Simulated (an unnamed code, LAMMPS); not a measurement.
# Amorphous Hg33S25Se8 (66 atoms): cheaper and dearer calculations compared, part 3 of 3

One fixed geometry of amorphous Hg33S25Se8 (66 atoms) is solved on a ladder of settings. A setting counts as converged where the r.m.s. difference of forces stays under 1 % of the r.m.s. force.

unnamed code; Kohn-Sham DFT, PBE, PAW (set soft_2), plane waves.

The cell: 33 Hg, 25 S and 8 Se. The quench rate of 300 K/ps is orders of magnitude faster than experiment. The network of bonds at the start is that of the classical potential that made the cell. Only the Γ point is sampled, in a cell whose shortest periodic width is 12 Å. The levels lack spin–orbit coupling.

So far. Step 9 (Own harder PAW set (690 eV)): Forces differ from the reference by 1.5 meV/Å r.m.s., 0.39 % of their size. It took 89 s and 14 cycles; the reference's time can't be set against it, since the two runs asked for unlike analyses. Step 10 (Other settings): Forces differ from the reference by 19 meV/Å r.m.s., 4.9 % of their size, over a tolerance of 1 %; the energy by +0.20 meV/atom.

## (12) What the reference run shows

With the settings judged, the reference run is read for its physics.

Neighbours are counted within 3.02 Å (Hg-S), 3.08 Å (Hg-Se).

Length of the force by element and coordination:

```csv
element,coordination,atoms,mean length of the force (eV/Å),spread,least,most
Hg,all,33,0.567,0.233,0.0115,1.10
Hg,3,19,0.582,0.261,0.0115,1.10
Hg,4,14,0.546,0.188,0.211,0.902
S,all,25,0.756,0.217,0.433,1.25
S,1,1,0.618,0,0.618,0.618
S,2,2,0.702,0.107,0.594,0.809
S,3,11,0.878,0.188,0.652,1.25
S,4,10,0.651,0.216,0.433,1.08
S,5,1,0.703,0,0.703,0.703
Se,all,8,0.507,0.187,0.223,0.770
Se,3,3,0.606,0.156,0.397,0.770
Se,4,4,0.386,0.146,0.223,0.573
Se,5,1,0.692,0,0.692,0.692
```

States in the cell by windows of 1 eV, zero at the Fermi level; the larger projections on atomic orbitals stand beside the total:

```csv
from (eV),to (eV),total,Hg d,S p,Hg s,Se p
-10,-8,0.0,0.0,0.0,0.0,0.0
-8,-7,85.9,72.1,7.7,2.6,3.2
-7,-6,238.6,223.2,7.8,3.1,2.2
-6,-5,22.3,9.9,3.9,5.5,1.9
-5,-4,37.4,6.9,12.3,11.9,4.0
-4,-3,24.4,2.7,12.1,3.5,4.6
-3,-2,44.2,4.2,26.4,2.2,8.8
-2,-1,45.7,4.1,28.6,1.9,8.6
-1,0,29.2,1.6,18.9,2.8,3.9
0,1,24.7,0.6,11.0,6.7,3.7
1,2,24.7,0.4,8.1,10.0,2.8
2,3,17.3,0.1,5.0,7.0,1.5
3,4,19.6,0.1,1.4,1.4,0.5
4,5,32.8,0.1,1.4,1.0,0.4
```

Between -26 and -10 eV lie 66 more states.

The stored curve holds about 594 of the 938 electrons; the rest, give or take the few that broadening carries across the Fermi level, lie in deeper levels below its range.

The levels nearest the highest filled one (over half full), pooled over k-points and spins:

```csv
level less the highest filled one (eV),occupation
-0.367,2
-0.231,2
-0.192,2
-0.144,2
-0.0707,1.99
0,1.52
0.0507,0.466
0.106,0.021
0.183,0
0.246,0
0.361,0
0.425,0
```

Valence density in the ac plane at fractional y = 0.850, with atoms of Hg and S and Se within 0.2 Å of it. It is the smooth field of the valence electrons, not physical close to the nuclei.

Ten steps, logarithmic in the rise over the least value, from '0' (0 e/Å³) to '9' (30 e/Å³), each cell a mean:
```
0011000001222110122111232232100000
0001100001111100000000123321000000
0001100000000000000000012210000000
0001100000000100000000001100000000
0112110000112221000000011110000000
1233220000133232100000112221000000
2321321000232232111111112221122211
2333321111122222134542111112356531
1122212344211111246764200002466531
0000114677521000146764100001244321
0000025787520000013331000000111100
0000013555310000000000000011222100
0000001121100000000000000013675210
0000000000000000000000000125997310
2321100000000000000000111113564211
6764100000000011221100110011111113
7875200000000012333210000000000125
6764100000000013323210000000000013
2321000000000012332210000000000001
1111100000000001122100000000000000
2232210000000001234310000000111001
3213210000000002577631000001111112
3323210000111012678742111111111111
1222100001222112466531223322110001
```
Columns run along a (12.0 Å), rows up along c (12.0 Å). Atoms in or near the plane, at fractional coordinates: Hg at (0.04, 0.31), Hg at (0.53, 0.06), Hg at (0.25, 0.57), S at (0.38, 0.74), S at (0.06, 0.09), S at (0.08, 0.72), Se at (0.85, 0.43).

ELF in the ac plane at fractional y = 0.850, with atoms of Hg and S and Se within 0.2 Å of it. It is the smooth field of the valence electrons, not physical close to the nuclei.

Ten even steps from '0' (0.01) to '9' (0.87), each cell a mean:
```
3332210158999842233325994489620001
0112221137899741111115999899620000
0122221112443210000002578875300000
1122211000124443100000123321000000
5677642002699998620002477764200002
8987985104997489731113799986212114
9821796114895279622322588874233324
8966984222588887334543246542355533
4788742344335653245654322222455542
1233224666432212345654320012344432
0000135676532101234443210012333221
0000123455432100112221000257887641
0000122222221100000000001478668873
2211123321111111000011222587326873
3432223310011222333212322478778852
5654222100001236888632222247887424
6765321000001379879962222123443235
5654320000001488547973111000001234
3332210000000368999862000000000122
4566531000000135665421000001221112
8889972000000012333332101112333236
8316983001221123566543223332333248
9647961025776323567642368864232248
8988630148999632455533798897321126
```
Columns run along a (12.0 Å), rows up along c (12.0 Å). Atoms in or near the plane, at fractional coordinates: Hg at (0.04, 0.31), Hg at (0.53, 0.06), Hg at (0.25, 0.57), S at (0.38, 0.74), S at (0.06, 0.09), S at (0.08, 0.72), Se at (0.85, 0.43).

Within 0.4 eV of the Fermi level the largest share is S p (59 % of the projected weight).

## (13) Distances and neighbours

These statistics describe the geometry on which the runs were made.

Density 7.67 g/cm³, 26.41 Å³ an atom.

g(r), total and by pair (bins of 0.2 Å):

```csv
r (Å),total,Hg-Hg,Hg-S,Hg-Se,S-S,S-Se,Se-Se
2.50,2.14,0.00,5.50,0.40,0.00,0.00,0.00
2.70,2.65,0.00,4.10,8.63,0.00,0.51,0.00
2.90,0.57,0.00,0.50,1.61,1.03,0.42,0.00
3.10,0.86,0.53,0.60,0.26,2.79,0.00,4.59
3.30,0.55,0.94,0.23,0.73,1.00,0.00,0.00
3.50,0.55,1.46,0.07,0.22,0.55,0.29,1.70
3.70,0.65,1.40,0.37,0.00,0.83,0.51,0.00
3.90,1.11,1.93,0.73,1.23,0.87,0.90,0.00
4.10,1.60,2.58,0.69,0.31,2.91,2.47,1.30
4.30,1.79,1.52,1.41,2.11,2.41,2.65,2.31
4.50,1.27,1.38,1.03,1.15,1.52,0.86,6.40
4.70,0.91,0.87,0.99,0.84,0.70,0.94,1.94
4.90,0.88,0.59,1.23,0.77,0.37,1.30,0.00
5.10,0.76,0.63,1.03,0.31,0.60,0.94,0.00
5.30,0.74,0.68,0.89,0.66,0.79,0.37,0.00
5.50,0.60,0.68,0.55,0.62,0.59,0.46,1.46
5.70,0.97,0.82,1.06,0.97,1.15,0.65,1.33
5.90,0.97,0.66,1.14,1.51,0.84,0.60,1.25
```

Bonds by pair of elements; cutoffs follow the first minimum of g(r), held within bounds set by covalent radii, and pairs that aren't listed don't count as bonded:

```csv
pair A-B,cutoff (Å),bonds,mean length (Å),spread (Å),shortest (Å),B about A,A about B
Hg-S,3.02,83,2.63,0.098,2.50,2.52,3.32
Hg-Se,3.08,30,2.73,0.081,2.59,0.909,3.75
```

How many atoms have how many bonded neighbours:

```csv
element,mean,1,2,3,4,5
Hg,3.42,0,0,19,14,0
S,3.32,1,2,11,10,1
Se,3.75,0,0,3,4,1
```

Rings of the network by King's shortest-path rule, up to 12 atoms, one path for each pair of neighbours; H, halogens, alkali and alkaline-earth atoms are left out, and the last column divides by all other atoms, bonded or not:

```csv
ring size (atoms),rings,per network atom
4,3,0.045
6,36,0.545
8,52,0.788
10,12,0.182
12,1,0.015
```

With the cutoffs above, 58 % of Hg atoms have 3, 44 % of S atoms have 3 and 50 % of Se atoms have 4 bonded neighbours. Rings of 8 atoms are the most common (50 % of those counted); sizes run from 4 to 12, where the search stops.

The surroundings of Se61, which has 5 bonded neighbours where the commonest count for Se is 4, nearest first, numbered as they follow in the input and with coordinates relative to it.

```csv
atom,x,y,z,distance (Å),bonds,Fx,Fy,Fz (eV/Å)
Se61,0.00,0.00,0.00,0.00,5,0.61,0.25,-0.21
Hg10,-1.89,-1.26,-1.49,2.72,3,-0.79,-0.34,0.14
Hg7,2.68,-0.28,-0.51,2.74,3,0.01,0.00,0.01
Hg1,0.42,2.43,1.24,2.76,3,-0.49,0.56,0.18
Hg31,0.15,-2.37,1.50,2.81,4,0.03,-0.12,0.42
Hg8,0.37,1.07,-2.74,2.96,3,-0.09,0.47,-0.06
Hg27,-2.60,1.78,-0.04,3.15,3,-0.21,-0.20,-0.13
S58,2.15,-1.87,2.94,4.09,3,-0.29,0.60,0.59
S55,-0.62,-3.02,-2.81,4.17,4,0.44,0.27,0.00
S53,3.71,0.58,1.91,4.22,4,-0.16,0.43,-0.56
Se60,3.10,2.86,0.76,4.29,3,0.48,-0.41,0.44
S37,-2.03,-2.58,2.84,4.34,3,-0.25,0.85,-0.88
Hg9,-2.65,0.11,3.47,4.36,3,0.23,-0.43,0.28
```

The column of bonds counts only the pairs Hg-S within 3.02 Å, Hg-Se within 3.08 Å; other neighbours, such as metal atoms beside each other in a compound, aren't counted, and periodic images can show an atom twice.

## (14) Results

| Property | Result |
| --- | --- |
| free energy per atom | -7911.1304 eV/atom |
| pressure | 1.245 GPa |
| r.m.s. force component | 0.3906 eV/Å |
| wall time of the 8 DFT runs | 8.8 min |

In words: Tightening the reference moves its forces by 0.049 % with a cutoff of 500 eV and 0.0018 % with the preset high at the same cutoff, within the tolerance. No finished run tests a denser k-mesh on its own, so convergence there is open, and in a cell without a clear gap sampling can be the largest error. Of the other numerical variants, support functions low (0.21 %) stays within 1 % of the reference; scf.occupations.method = "methfessel_paxton" and scf.occupations.width = 0.2 (4.9 %) lies over 1 %. Among the changes of functional, dispersion, potentials or spin set against this reference, functional PBEsol moves the forces most, by 60 meV/Å r.m.s. (15 %). At 66 atoms the run with support functions low takes roughly 4.3 times the time of plane waves (whose run also made extra analyses, so the like-for-like ratio is larger), in 16 SCF cycles against 13. Differences between support functions and plane waves include what basis error the plane-wave run still has.

Counting bands leaves a spacing of only 0.051 eV (at Γ alone), which the smearing bridges: 2 levels are partly filled by over 2 %, so a gap, if any, is small at this level. With the cutoffs above, 58 % of Hg atoms have 3, 44 % of S atoms have 3 and 50 % of Se atoms have 4 bonded neighbours.

**Limits.** The geometry was minimised with a classical potential after classical dynamics and isn't relaxed at this level: its force components are 0.39 eV/Å r.m.s.

Measured cost of this study's runs, whether or not they are used above (Hg33Se8S25, 66 atoms), on shared hosts:

| program | run | level | k-mesh | cutoff | hardware | runs | wall time |
| --- | --- | --- | --- | --- | --- | --- | --- |
| unnamed code | SCF and DOS | PBE | 1×1×1 | 420 eV | 4 threads of Arm Neoverse V2 | 2 | 44 s each |
| unnamed code | SCF and DOS | PBE, low-accuracy support functions | 1×1×1 | 420 eV | 4 threads of Arm Neoverse V2 | 1 | 3.1 min |
| unnamed code | SCF and DOS | PBE | 1×1×1 | 500 eV | 4 threads of Arm Neoverse V2 | 1 | 46 s |
| unnamed code | SCF and DOS | revPBE | 1×1×1 | 420 eV | 4 threads of Arm Neoverse V2 | 1 | 39 s |
| unnamed code | SCF and DOS | PBEsol | 1×1×1 | 420 eV | 4 threads of Arm Neoverse V2 | 1 | 38 s |
| unnamed code | SCF and DOS | PBE | 1×1×1 | 690 eV | 4 threads of Arm Neoverse V2 | 1 | 89 s |
| unnamed code | SCF and DOS (altered settings) | PBE | 1×1×1 | 420 eV | 4 threads of Arm Neoverse V2 | 1 | 37 s |

[Logs are printed without paths, hosts, clocks, repeated set-up lines and the standing remarks that a program may print on its own settings, such as how far it seeks lower states.]

[Hosts, paths, dates, database ids (printed as entryN), source tags and the programs' standing remarks are cut or masked in the printed files.]
